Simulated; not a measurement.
# Thickness series of a Hf/SiC/Hf junction, part 6 of 7

Aim: the conductance of Hf/SiC/Hf junctions as the barrier thickens. Both electrodes are Hf hcp(0001); the barrier is SiC zinc blende(111) (whole bilayers). In the first transport cell, after relaxation, the nearest pair of electrode and barrier is Hf–C at 2.18 Å, along the normal, at the lower face and Hf–Si at 2.86 Å, along the normal, at the upper one. All share a net of side 3.2 Å, which strains the lower electrode by +0.0 % and the barrier by +3.3 %, against typed lattice constants near PBE's. The first steps treat the bulk electrodes alone.

PBE DFT, plane waves, PAW files (the session's first sound run).

So far, transmission at the Fermi level (a spin, zone mean): step 4 (T(E) of the junction) 0.0529; step 5 (conductance on a fine mesh, atomic planes in the barrier 4, gap between the …) 0.155; step 6 (conductance, 28 atoms) 0.0734; step 9 (conductance, atomic planes in the barrier 14, gap between the electrodes 20.69 Å) 4.0e-4; step 11 (conductance on a fine mesh, atomic planes in the barrier 18, gap between the …) 4.1e-5.

### Step 14. A check of the settings, 28 atoms: hamiltonian.dispersion = "d4"

This step: PBE DFT, plane waves, PAW files; ballistic transmission by layer matching between semi-infinite leads; changed: hamiltonian.dispersion = "d4".

System of this step: Hf/SiC/Hf. The cell holds 28 atoms: 22 Hf, 3 C and 3 Si. Cell: a = 3.200 Å, b = 3.200 Å, c = 75.420 Å, α = 90.0°, β = 90.0°, γ = 120.0°. Regions: left electrode, 11 atoms (11 Hf); barrier, 6 atoms (3 C and 3 Si); right electrode, 11 atoms (11 Hf). Vacuum lies along c.

It is meant to test that a pairwise dispersion term, which adds to the energy and not to the potential, leaves the transmission of fixed atoms as it is. Where the input is shown as a difference, that is against the step before, not the twin.

The input, input.yaml:

```yaml
crystal:
  lattice:
    - [3.2, 0.0, 0.0]
    - [-1.6, 2.7712812921, 0.0]
    - [0.0, 0.0, 75.4199529502]
  atoms:
    - { symbol: Hf, position: [0.33333333, 0.66666667, 0.0928136352] }
    - { symbol: Hf, position: [0.0, 0.0, 0.1264823063] }
    - { symbol: Hf, position: [0.33333333, 0.66666667, 0.1601509774] }
    - { symbol: Hf, position: [0.0, 0.0, 0.1938196484] }
    - { symbol: Hf, position: [0.33333333, 0.66666667, 0.2274883195] }
    - { symbol: Hf, position: [0.0, 0.0, 0.2611569906] }
    - { symbol: Hf, position: [0.33333333, 0.66666667, 0.2948256617] }
    - { symbol: Hf, position: [0.0, 0.0, 0.3284943328] }
    - { symbol: Hf, position: [0.33333333, 0.66666667, 0.3621630039] }
    - { symbol: Hf, position: [0.0, 0.0, 0.3958316749] }
    - { symbol: Hf, position: [0.33333333, 0.66666667, 0.4299668233] }
    - { symbol: C, position: [0.33333333, 0.66666667, 0.4588355999] }
    - { symbol: Si, position: [0.66666667, 0.33333333, 0.466356418] }
    - { symbol: C, position: [0.66666667, 0.33333333, 0.491766906] }
    - { symbol: Si, position: [0.0, 0.0, 0.4997777824] }
    - { symbol: C, position: [0.0, 0.0, 0.5250130795] }
    - { symbol: Si, position: [0.33333333, 0.66666667, 0.5333530507] }
    - { symbol: Hf, position: [0.33333333, 0.66666667, 0.5713344964] }
    - { symbol: Hf, position: [0.0, 0.0, 0.6041683251] }
    - { symbol: Hf, position: [0.33333333, 0.66666667, 0.6378369961] }
    - { symbol: Hf, position: [0.0, 0.0, 0.6715056672] }
    - { symbol: Hf, position: [0.33333333, 0.66666667, 0.7051743383] }
    - { symbol: Hf, position: [0.0, 0.0, 0.7388430094] }
    - { symbol: Hf, position: [0.33333333, 0.66666667, 0.7725116805] }
    - { symbol: Hf, position: [0.0, 0.0, 0.8061803516] }
    - { symbol: Hf, position: [0.33333333, 0.66666667, 0.8398490226] }
    - { symbol: Hf, position: [0.0, 0.0, 0.8735176937] }
    - { symbol: Hf, position: [0.33333333, 0.66666667, 0.9071863648] }
kpoints:
  mp_grid: { grid: [12, 12, 1] }
scf:
  occupations: { method: fermi_dirac, width: 0.1 }
  max_iter: 150
hamiltonian:
  xc: pbe
  dispersion: d4
output:
  transmission:
    kmesh: [12, 12]
    e_range: [-3, 3]
    de: 0.1
    leads: [[4, 6], [22, 24]]
  dos: { projected: true, e_range: [-6, 5], de: 0.05 }
  write_potential: true
  write_density: true
  volumetric_format: npy
```

On the command line:

```bash
$ dft run input.yaml --threads 4 --pin off --max-ram 12288MiB --backend cpu --events-out ev --progress --plain --runs-dir out
```

Numbers of over 12 decimals in the logs are rounded to 6 here.

The log of the run:

```text
[...]
Crystal: 28 atoms, lattice volume = 668.832 Å³
Basis set: ecut = 420 eV, 13273 PW (Γ)
Bands: 358, of which v1, the nominal top of the filled ones, is band 298 counted from 1 (297 counted from 0)
Symmetry: 6 space group operations
[...]
k-points: 19 of 144 (time reversal used)
[...]
SCF iter   1: F=—  HF=-348534.651072 eV  |F-HF|=—  |Δ(HF+E_count)|=         —  Δρ=1.29e-2  dr2=1.87e2  ethr=1.77e-3  ⟨swp⟩=5.7  Hψ=23252  notcnv=0  defer=173
[...]
SCF iter  10: F=-348533.726926 eV  HF=-348533.726926 eV  |F-HF|=3.40e-8  |Δ(HF+E_count)|=   3.99e-8  Δρ=1.60e-6  dr2=3.83e-8  ethr=1.68e-11  ⟨swp⟩=14.6  Hψ=31497  notcnv=0
SCF 1 converged in 10 iterations: F = -348533.726926 eV  dr2 = 3.83e-8
[...]
transmission: 137 of 1349 steps passed
transmission: 271 of 1349 steps passed
[...]
transmission: 1349 of 1349 steps passed
[...]
SCF converged after 10 iterations
Free energy (F): -348533.726926 eV
[...]
Internal energy: -348532.945903 eV  (E = F + TS)
E sigma→0 (E₀):  -348533.336414 eV
Entropy (-TS):   -0.781022 eV (-27.894 meV/atom)
Fermi energy:    14.914789 eV
[...]
--- Band table (eV; the first three rows and the last of 19) ---
  k-point 0: bands = [... 294 lower, 15.9111, 15.9111, 15.9193, 15.9193, 15.9216, 15.9216, 15.9277, 15.9277, ... 56 higher]
  k-point 1: bands = [... 294 lower, 15.6136, 15.6276, 15.6369, 15.6671, 15.6682, 15.7221, 15.7280, 15.7809, ... 56 higher]
  k-point 2: bands = [... 294 lower, 15.0132, 15.1033, 15.1215, 15.2244, 15.2251, 15.3588, 15.4286, 15.4952, ... 56 higher]
  k-point 18: bands = [... 294 lower, 13.8867, 14.5598, 14.7378, 14.7405, 14.7448, 14.7810, 14.7883, 14.7944, ... 56 higher]
--- Transmission ---
  basis      : 85 plane waves across, 71 finite elements along
  points     : 19, standing for a mesh of 12 x 12
[...]
channels       : 7.083333e-1 a spin
[...]
slowest decay  : 0.1010 /Å at (0.1667, 0.0833)
[...]
channels       : 7.083333e-1 a spin
[...]
slowest decay  : 0.1009 /Å at (0.1667, 0.0833)
  junction   : crystal 0 to crystal 1, 19.12 to 52.61 Å
    transmission   : 5.288233e-2 a spin
[...]
```

Elapsed: 9 min, on 4 threads of Arm Neoverse V1, shared host; peak memory 7.3 GiB.

This step gave:

```yaml
free_energy: -348533.7269 eV
fermi_energy: 14.91 eV
transmission_at_the_fermi_level_a_spin_zone_mean: 0.05288
channels_of_the_lower_lead: 0.7083
channels_of_the_upper_lead: 0.7083
potential_step_in_the_lower_lead: 87.2 meV
potential_step_in_the_upper_lead: 25.6 meV
```

One spin. The transmission, zone mean by energy, zero at the Fermi level:

energy (eV), transmission, zone mean and a bar:
```
    -3.00      0.356 ###########################
    -2.80      0.394 ##############################
    -2.60      0.329 #########################
    -2.40      0.130 ##########
    -2.20      0.053 ####
    -2.00      0.052 ####
    -1.80      0.069 #####
    -1.60      0.077 ######
    -1.30      0.197 ###############
    -1.10      0.082 ######
    -0.90      0.091 #######
    -0.70      0.064 #####
    -0.50      0.053 ####
    -0.30      0.102 ########
    -0.10      0.066 #####
     0.00      0.053 ####
     0.10      0.090 #######
     0.20      0.103 ########
     0.30      0.094 #######
     0.50      0.105 ########
     0.60      0.176 #############
     0.70      0.110 ########
     0.90      0.039 ###
     1.10      0.074 ######
     1.20      0.132 ##########
     1.30      0.044 ###
     1.60      0.003 
     1.80      0.002 
     2.00      0.001 
     2.20      0.001 
     2.40      0.011 #
     2.60      0.003 
     2.80      0.003 
     3.00      0.026 ##
```

One spin. Table of open channels, zone mean by energy, zero at the Fermi level:

```csv
energy (eV),lower lead,upper lead
-3.00,0.854,0.854
-2.80,0.812,0.812
-2.60,0.75,0.75
-2.40,0.708,0.708
-2.20,0.479,0.479
-2.00,0.535,0.535
-1.80,0.451,0.451
-1.60,0.576,0.576
-1.30,1.02,1.02
-1.10,1.44,1.44
-0.90,1.60,1.60
-0.70,1.17,1.17
-0.50,0.333,0.333
-0.30,0.458,0.458
-0.10,0.528,0.528
0.00,0.708,0.708
0.10,0.75,0.75
0.30,1.12,1.12
0.50,1.22,1.26
0.70,1.47,1.47
0.90,1.38,1.38
1.10,1.20,1.20
1.30,0.896,0.896
1.60,1.18,1.18
1.80,1.20,1.20
2.00,0.979,0.979
2.20,1.03,1.03
2.40,0.993,0.993
2.60,1.12,1.12
2.80,1.13,1.13
3.00,1.09,1.09
```

Transmission over k1 and k2. At 0.0000 eV from the Fermi level.

Values, 12 rows by 12 columns:
```
0.000 0.000 0.000 0.000 0.000 0.000 0.000 0.000 0.052 0.258 0.258 0.052
0.011 0.000 0.000 0.000 0.000 0.000 0.000 0.000 0.011 0.258 0.360 0.258
0.234 0.000 0.000 0.000 0.000 0.000 0.000 0.000 0.000 0.234 0.258 0.258
0.011 0.000 0.000 0.000 0.003 0.025 0.003 0.000 0.000 0.000 0.011 0.052
0.000 0.000 0.000 0.000 0.025 0.284 0.284 0.025 0.000 0.000 0.000 0.000
0.000 0.000 0.000 0.000 0.003 0.284 0.082 0.284 0.003 0.000 0.000 0.000
0.000 0.000 0.000 0.000 0.000 0.025 0.284 0.284 0.025 0.000 0.000 0.000
0.011 0.052 0.011 0.000 0.000 0.000 0.003 0.025 0.003 0.000 0.000 0.000
0.234 0.258 0.258 0.234 0.000 0.000 0.000 0.000 0.000 0.000 0.000 0.000
0.011 0.258 0.360 0.258 0.011 0.000 0.000 0.000 0.000 0.000 0.000 0.000
0.000 0.052 0.258 0.258 0.052 0.000 0.000 0.000 0.000 0.000 0.000 0.000
0.000 0.000 0.011 0.234 0.011 0.000 0.000 0.000 0.011 0.234 0.011 0.000
```
Columns: k1 (b1) from -0.5 to 0.417; rows upwards: k2 (b2) from -0.5 to 0.417.

Open channels of the lower lead over k1 and k2. At 0.0000 eV from the Fermi level.

Ten even steps from '_' (0.00) to '@' (2.00):
```
________________@@@@@@@@
@@______________@@@@@@@@
@@________________@@@@@@
@@______++++++______@@@@
________++@@@@++________
________++@@@@@@++______
__________++@@@@++______
@@@@@@______++++++______
@@@@@@@@________________
@@@@@@@@@@______________
__@@@@@@@@______________
____@@@@@@______@@@@@@__
```
Columns: k1 (b1) from -0.5 to 0.417; rows upwards: k2 (b2) from -0.5 to 0.417.

Projected DOS an atom over height of the atomic layer and energy from the Fermi level. Layers: Hf Hf Hf Hf Hf Hf Hf Hf Hf Hf Hf C Si C Si C Si Hf Hf Hf Hf Hf Hf Hf Hf Hf Hf Hf; projections on atoms miss part of the total, and the computed bands can run out at the top of the range; a column is the mean of 2 neighbouring layers, the last of those left over.

Ten even steps from '_' (0.01 states/eV) to '@' (1.61 states/eV), each cell a mean:
```
::--------..__..::::------::
::::::::--::....::::::::::::
==------::::....----------==
**--------::....----------**
++==------::____::------==++
**==------::____::------==**
**########::____--########**
##%%%%%%@@++____==@@%%%%%%##
@@@@@@@@@@++____==@@@@@@@@@@
%%########==____##########%%
##==----==::____--==----==##
##@@%%%%@@--____++##%%%%%%##
%%**####++--....++**######%%
--====++++##::..--========--
++++++++++--::::::++++++++++
============::::::==========
--========------::========--
::::--::::------::::----::::
..........::::::............
..........::::::............
__________::--::..__________
__________......____________
```
Columns: height of the atomic layer (Å) from 8.27 to 67.2 (not evenly spaced); rows upwards: energy from the Fermi level (eV) from -6 to 5.

The transmission at the Fermi level, both spins, is 0.106 against 0.106 in the twin: no change within 1 %.

(Part 6 of 7 ends here.)

[Logs are printed without paths, hosts, clocks, repeated set-up lines and the standing remarks that a program may print on its own settings, such as how far it seeks lower states.]

[Hosts, paths, dates, database ids (printed as entryN), source tags and the programs' standing remarks are cut or masked in the printed files.]
